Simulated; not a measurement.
# Gap series from Cu(100) / 4.75 Å vacuum / Cu(100), part 2 of 2

The current across several gaps between the same faces, first Cu(100) / 4.75 Å vacuum / Cu(100).

unnamed code; plane-wave DFT, LDA, PAW files; density and current solved under bias between two reservoirs (Landauer), atoms on ideal sites.

So far, I/V at the lowest positive bias, per cell (G₀): step 2 (the sweep at 4.75 Å) 0.0716.

### Step 3. The sweep at 6.5 Å, gap 6.5 A, plane to plane (continued)

Cell area 6.534 Å². Table of current through one cell, I by bias:

```
bias (V)  current through one cell, I (nA)
   0.000                                 0
   0.600                               126
```

I/V at 0.6 V is 0.002710 G0 per cell, against 0.07159 at 4.75 Å.

### Step 4. The sweep at 3.25 Å, gap 3.25 A, plane to plane

The electrodes are moved to 3.25 Å; the physical settings stay.

The cell differs from the one that the last finished run ended in (c 67.494 → 64.244 Å).

The input, input.yaml:

```yaml
crystal:
  lattice:
    - [2.5561627297, 0.0, 0.0]
    - [0.0, 2.5561627297, 0.0]
    - [0.0, 0.0, 64.24448]
  atoms:
    - { symbol: Cu, position: [0.0, 0.0, 0.1089587775] }
    - { symbol: Cu, position: [0.5, 0.5, 0.1370931791] }
    - { symbol: Cu, position: [0.0, 0.0, 0.1652275806] }
    - { symbol: Cu, position: [0.5, 0.5, 0.1933619822] }
    - { symbol: Cu, position: [0.0, 0.0, 0.2214963838] }
    - { symbol: Cu, position: [0.5, 0.5, 0.2496307854] }
    - { symbol: Cu, position: [0.0, 0.0, 0.277765187] }
    - { symbol: Cu, position: [0.5, 0.5, 0.3058995886] }
    - { symbol: Cu, position: [0.0, 0.0, 0.3340339902] }
    - { symbol: Cu, position: [0.5, 0.5, 0.3621683917] }
    - { symbol: Cu, position: [0.0, 0.0, 0.3903027933] }
    - { symbol: Cu, position: [0.5, 0.5, 0.4184371949] }
    - { symbol: Cu, position: [0.0, 0.0, 0.4465715965] }
    - { symbol: Cu, position: [0.5, 0.5, 0.4747059981] }
    - { symbol: Cu, position: [0.5, 0.5, 0.5252940019] }
    - { symbol: Cu, position: [0.0, 0.0, 0.5534284035] }
    - { symbol: Cu, position: [0.5, 0.5, 0.5815628051] }
    - { symbol: Cu, position: [0.0, 0.0, 0.6096972067] }
    - { symbol: Cu, position: [0.5, 0.5, 0.6378316083] }
    - { symbol: Cu, position: [0.0, 0.0, 0.6659660098] }
    - { symbol: Cu, position: [0.5, 0.5, 0.6941004114] }
    - { symbol: Cu, position: [0.0, 0.0, 0.722234813] }
    - { symbol: Cu, position: [0.5, 0.5, 0.7503692146] }
    - { symbol: Cu, position: [0.0, 0.0, 0.7785036162] }
    - { symbol: Cu, position: [0.5, 0.5, 0.8066380178] }
    - { symbol: Cu, position: [0.0, 0.0, 0.8347724194] }
    - { symbol: Cu, position: [0.5, 0.5, 0.8629068209] }
    - { symbol: Cu, position: [0.0, 0.0, 0.8910412225] }
kpoints:
  mp_grid: { grid: [8, 8, 1] }
hamiltonian:
  xc: lda
scf:
  occupations: { method: fermi_dirac, width: 0.1 }
  max_iter: 80
output:
  current_voltage:
    leads: [[6, 8], [20, 22]]
    bias: [0.6]
    kmesh: [16, 16]
    de: 0.036
    electrode_ends: [13, 14]
  write_potential: true
  write_density: true
  volumetric_format: npy
```

Run with:

```sh
dft run input.yaml --threads 4 --pin off --max-ram 15360MiB --backend cpu --events-out ev --progress --plain --runs-dir out
```

Numbers of over 12 decimals in the logs are rounded to 6 here.

The log of the run:

```text
[...]
Crystal: 28 atoms, lattice volume = 419.771 Å³
Basis set: ecut = 420 eV, 8275 PW (Γ)
Bands: 320, of which v1, the nominal top of the filled ones, is band 266 counted from 1 (265 counted from 0)
Symmetry: 16 space group operations
[...]
k-points: 15 of 64
[...]
k-point 2: bands = [... 262 lower, 10.3146, 10.3291, 10.3311, 10.3312, 10.3407, 10.5083, 10.8334, 11.0437, ... 50 higher]
  k-point 14: bands = [... 262 lower, 14.3790, 14.3790, 14.9915, 14.9915, 15.0546, 15.0546, 15.7393, 15.7393, ... 50 higher]
--- Current–voltage curve ---
[...]
electrodes : end at 30.50 and 33.75 Å
  density    : 322 bands, filled at a thermal energy of 1.000e-1 eV; current at 300 K
[...]
At 0 V the conductance is 3.7756e-5 S, 5.7784e14 S/m².
[key lines of the parts left out:]
SCF converged after 11 iterations
Free energy (F): -183556.045134 eV
Fermi energy:    11.838200 eV
```

It took 5.1 min on 4 threads of Intel Xeon Platinum 8488C (Sapphire Rapids), shared host; peak memory 4.6 GiB; 19 min of CPU time.

This step gave:

```
free energy                               : -183556.0451 eV
energy at zero smearing                   : -183555.8637 eV
Fermi energy                              : 11.84 eV
conductance at 0 V                        : 5.78e14 S/m²
conductance at 0 V per cell               : 0.4873 G₀
current at 0.6 V                          : 2.23e-5 A
voltage drop at 0.6 V                     : 0.4483 V
I/V at the lowest positive bias, per cell : 0.4803 G₀
```

Cell area 6.534 Å². The current through one cell, I by bias:

| bias (V) | current through one cell, I (μA) |
| --- | --- |
| 0.000 | 0 |
| 0.600 | 22.3 |

I/V at 0.6 V is 0.4803 G0 per cell, against 0.002710 at 6.5 Å.

By hand for the two widest gaps: β = ln(0.0716/0.00271) / (6.5 − 4.75) Å = 1.87 Å⁻¹, and ħ²β²/8m = 0.9525 eV Å² × β² = 3.33 eV.

### Step 5. The ladder

Times are for 4 threads of Intel Xeon Platinum 8488C (Sapphire Rapids), shared host. Results by setting:

```csv
no.,"gap (A, plane to plane)","I/V at the lowest positive bias, per cell (G₀)",current at 0.6 V (A),time,memory (GiB)
1,3.25,0.4803,2.23e-5,5.1 min,4.6
2,4.75,0.07159,3.33e-6,4.8 min,5.2
3,6.5,0.002710,1.26e-7,4.9 min,4.7
```

The runs together. Table of transmission per spin at 0 V, zone mean by energy, zero at the Fermi level:

```
energy (eV)   3.25    4.75      6.5
     -0.288  0.462  0.0574  0.00174
     -0.252  0.465  0.0589  0.00182
     -0.216  0.467  0.0604  0.00191
     -0.180  0.470  0.0620  0.00201
     -0.144  0.474  0.0636  0.00211
     -0.108  0.478  0.0653  0.00222
     -0.072  0.481  0.0670  0.00233
     -0.036  0.483  0.0688  0.00245
      0.000  0.488  0.0707  0.00258
      0.036  0.491  0.0726  0.00272
      0.072  0.494  0.0745  0.00287
      0.108  0.498  0.0765  0.00302
      0.144  0.498  0.0783  0.00319
      0.180  0.505  0.0809  0.00337
      0.216  0.507  0.0830  0.00355
      0.252  0.510  0.0852  0.00375
      0.288  0.513  0.0875  0.00396
```

### Step 6. What came out

```json
{
 "I/V at 0.6 V, gap 3.25 Å": "0.4803 G0 per cell",
 "I/V at 0.6 V, gap 4.75 Å": "0.07159 G0 per cell",
 "I/V at 0.6 V, gap 6.5 Å": "0.002710 G0 per cell",
 "decay constant β over all gaps": "1.60 Å⁻¹",
 "decay constant β between the two widest gaps": "1.87 Å⁻¹",
 "apparent barrier ħ²β²/8m from the widest gaps": "3.33 eV"
}
```

What this shows: Between the two widest gaps the current (at 0.6 V) falls by a factor of 6.5 per ångström (β = 1.9 Å⁻¹), an apparent barrier of 3.3 eV. The gaps are counted from plane to plane of nuclei. Over all gaps β is 1.6 Å⁻¹, lower, since the current saturates towards contact (0.48 G0 per cell at 3.25 Å). An apparent barrier under the work function is expected while the two surface potentials overlap. At 0.6 V the share of the bias that falls between the cuts in the two leads rises from 75 % at 3.25 Å to 99.7 % at 6.5 Å. On every other k-point the current at 3.25 Å differs by up to 4.3 % (at 0.6 V), a sign, though no proof, that the mesh serves.

[Logs are printed without paths, hosts, clocks, repeated set-up lines and the standing remarks that a program may print on its own settings, such as how far it seeks lower states.]

[Hosts, paths, dates, database ids (printed as entryN), source tags and the programs' standing remarks are cut or masked in the printed files.]
